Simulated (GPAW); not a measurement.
# 1T-PtTe2 monolayer: simulated STM images, part 2 of 2

Wanted: filled- and empty-state images of 1T-PtTe2 monolayer, with its work function.

GPAW 26.7.0; GPAW, PAW setups; layer in a repeated cell with vacuum, relaxation of atoms and in-plane cell (the session's first sound run).

So far. Step 2 (Relaxation): The relaxation lowered the energy of the cell by 0.299 eV (energies extrapolated to zero smearing; the optimiser's log prints free energies). The largest force left on a free atom is 0.0070 eV/Å.

## 3. The slab's potential (continued)

Tip height over the top atom over a1 and a2. Sample bias 1.5 V, constant current at the mean current 4.0 Å over the top atom.

Ten even steps from '_' (3.88 Å) to '@' (4.14 Å):
```
::::----====++++********++++====----::::
::----==++++**##########**++++==----::::
----==++++**##%%%%%%%%##**++++==----::::
--==++++**##%%@@@@@@%%##**++++==--::::::
====++**##%%@@@@@@@@%%##**++====--::::--
==++**##%%@@@@@@@@@@%%##**++==--::::::--
==++##%%@@@@@@@@@@@@%%##++==--::::::::--
++**##%%@@@@@@@@@@%%##**++==--::..::--==
++**##%%@@@@@@@@%%##**++==--::....::--==
++**##%%%%%%%%%%##**++==--::..__..::--==
++**############**++==--::..____..::--==
++++**********++++==--::..______..::--==
==++++++++++++====--::..________..::--==
====++++++====----::..__________..::----
============--::::..____________..::::--
------------::::..................::::--
--------::::::::::::::::::::::::::::::::
::::::::::::::::--------------::::::::::
::::::::::------============------::::::
..::::----======++++++++++======----::::
```
Columns: a1 from 0 to 0.95; rows upwards: a2 from 0 to 0.95.

Local density of states summed over the bias window over a1 and a2. Sample bias 1.5 V, constant height 4.0 Å over the top atom.

Values in units of 1e-5 arbitrary, 12 rows by 16 columns, each cell a mean:
```
3.3 3.4 3.6 3.7 4.0 4.1 4.3 4.3 4.3 4.2 4.1 3.9 3.7 3.5 3.4 3.3
3.4 3.6 3.8 4.1 4.4 4.6 4.7 4.7 4.6 4.4 4.2 3.9 3.7 3.5 3.4 3.3
3.6 3.9 4.1 4.4 4.8 4.9 5.0 5.0 4.8 4.5 4.2 3.9 3.6 3.4 3.3 3.4
3.8 4.1 4.5 4.8 5.1 5.2 5.2 5.0 4.7 4.3 4.0 3.7 3.4 3.3 3.3 3.5
3.9 4.3 4.6 4.9 5.1 5.1 5.0 4.8 4.4 4.1 3.7 3.5 3.2 3.2 3.3 3.6
4.0 4.3 4.6 4.8 4.9 4.8 4.6 4.4 4.0 3.7 3.4 3.2 3.1 3.2 3.3 3.6
4.0 4.2 4.4 4.5 4.5 4.3 4.1 3.9 3.5 3.3 3.1 3.0 3.0 3.1 3.3 3.6
3.8 4.0 4.1 4.1 4.0 3.9 3.7 3.5 3.2 3.0 3.0 2.9 3.0 3.1 3.3 3.6
3.7 3.8 3.8 3.8 3.7 3.5 3.4 3.2 3.1 3.0 3.0 3.0 3.1 3.2 3.3 3.5
3.5 3.5 3.5 3.5 3.4 3.3 3.2 3.2 3.1 3.1 3.1 3.2 3.2 3.2 3.3 3.4
3.3 3.3 3.3 3.3 3.3 3.4 3.4 3.4 3.4 3.4 3.4 3.4 3.4 3.3 3.3 3.3
3.2 3.3 3.4 3.4 3.6 3.7 3.8 3.8 3.8 3.8 3.8 3.7 3.6 3.4 3.4 3.3
```
Columns: a1 from 0 to 0.95; rows upwards: a2 from 0 to 0.95.

The layer is gapped, so the Fermi level lies somewhere inside the gap, set by smearing and numerics, and these work functions are no property of the material; the band edges below the vacuum level are. The potential is flat to 3.0e-5 eV/Å where it is read, so the vacuum is wide enough.

## 4. A changed run

One more run, with changed settings.

File run.py:

```python
import json
import numpy as np
from ase import Atoms
from gpaw import GPAW, PW

slab = Atoms(
    ['Te', 'Pt', 'Te'],
    positions=[
        [2.00688, 1.15867, 8.00000],
        [-0.00000, -0.00000, 9.38908],
        [0.00000, 2.31734, 10.77817]],
    cell=[[4.01375, 0.0, 0.0], [-2.00688, 3.47601, 0.0], [0.0, 0.0, 18.7782]],
    pbc=[True, True, False])

slab.calc = GPAW(mode=PW(400), xc='pbe96', kpts={'size': (9, 9, 1), 'gamma': True},
                 occupations={'name': 'fermi-dirac', 'width': 0.05}, nbands='160%',
                 convergence={'density': 1e-05}, maxiter=100,
                 poissonsolver={'dipolelayer': 'xy'},
                 symmetry={'tolerance': 1e-3}, txt='slab.txt')
result = {}
energy = slab.get_potential_energy()
fermi = slab.calc.get_fermi_level()
v = slab.calc.get_electrostatic_potential().mean((0, 1)) - fermi
n = slab.calc.get_pseudo_density().mean((0, 1))
L = slab.cell[2, 2]
z = np.arange(len(v)) * L / len(v)
low, high = slab.positions[:, 2].min(), slab.positions[:, 2].max()
below, above = np.interp([low - 5.8, high + 5.8], z, v)
slopes = [np.interp(x, z, np.gradient(v, z)) for x in (low - 5.8, high + 5.8)]
eps = np.array([[slab.calc.get_eigenvalues(k, s) for k in range(len(slab.calc.get_ibz_k_points()))]
                for s in range(slab.calc.get_number_of_spins())]) - fermi
top, bottom = eps[eps < 0].max(), eps[eps > 0].min()
dipole = slab.get_dipole_moment()[2]
print(f'energy {energy:.4f} eV, Fermi level {fermi:.4f} eV, dipole {dipole:.5f} e A')
print(f'potential 5.8 A off the faces, from the Fermi level: lower {below:.4f} eV, upper {above:.4f} eV')
print(f'slope of the potential there: lower {slopes[0]:.5f}, upper {slopes[1]:.5f} eV/A')
print(f'nearest levels on the mesh: {top:.4f} and {bottom:.4f} eV')
print('magnetic moment', round(slab.get_magnetic_moment(), 3))
result.update(energy=energy, fermi=fermi, dipole=dipole, below=below, above=above, slopes=slopes, edges=[top, bottom],
              z=z.tolist(), v=v.tolist(), n=n.tolist(), positions=slab.positions.tolist(),
              forces=slab.get_forces(apply_constraint=False).tolist(), moments=slab.get_magnetic_moments().tolist())
json.dump(result, open('result.json', 'w'))
```

Launch:

```bash
$ OMP_NUM_THREADS=1 OPENBLAS_NUM_THREADS=1 python run.py
```

Run time: 0.64 s. Hardware: 1 thread of Arm Neoverse V2, shared host; peak memory 0.1 GiB.

The input was rejected at the start.

The program's message: “NameError: Unknown functional: pbe96.”

The change that led to it: xc = "pbe96".

## 5. Summary of results

```yaml
work_function_upper_and_lower_face_fermi_level_placed_in_the_gap_by_the_smearing: 4.439 and 4.434 eV
ionisation_energy_from_the_upper_face_highest_filled_level_on_the_mesh: 4.77 eV
electron_affinity_from_the_upper_face_lowest_empty_kohn_sham_level_on_the_mesh: 4.04 eV
dipole_along_the_normal: -9.5e-4 e Å, near the numerical noise
corrugation_at_minus_2_v: 0.320 Å
corrugation_at_minus_1_v: 0.240 Å
corrugation_at_1p5_v: 0.263 Å
```

The corrugation at constant current is largest at -2 V, where the tip height varies by 0.32 Å over the cell. Negative sample bias images filled states, positive bias empty ones. The levels nearest the Fermi level on the mesh lie 0.729 eV apart, so the slab is gapped there: the smearing puts the Fermi level inside the gap, and from either face the ionisation energy is the work function plus 0.33 eV. Both are Kohn-Sham levels on the mesh, and semilocal gaps are too small, so the affinity tends to come out too large and the ionisation energy too small. The images are of Tersoff-Hamann type: an s-wave tip, no tip-sample forces, heights closer than in a microscope. With elements this heavy, spin-orbit coupling can move band edges by tenths of an eV. Biases count from a Fermi level whose place in the gap is arbitrary, so only their reach past the band edges has a meaning. The small printed dipole stands for a step of 12 meV from the lower to the upper face, and the probes find 5.1 meV; values this small are near the numerical noise of both. The layer's cell and atoms come from the relaxation; spin-orbit coupling and temperature are left out.

[Logs are printed without paths, hosts, clocks, repeated set-up lines and the standing remarks that a program may print on its own settings, such as how far it seeks lower states.]

[Hosts, paths, dates, database ids (printed as entryN), source tags and the programs' standing remarks are cut or masked in the printed files.]
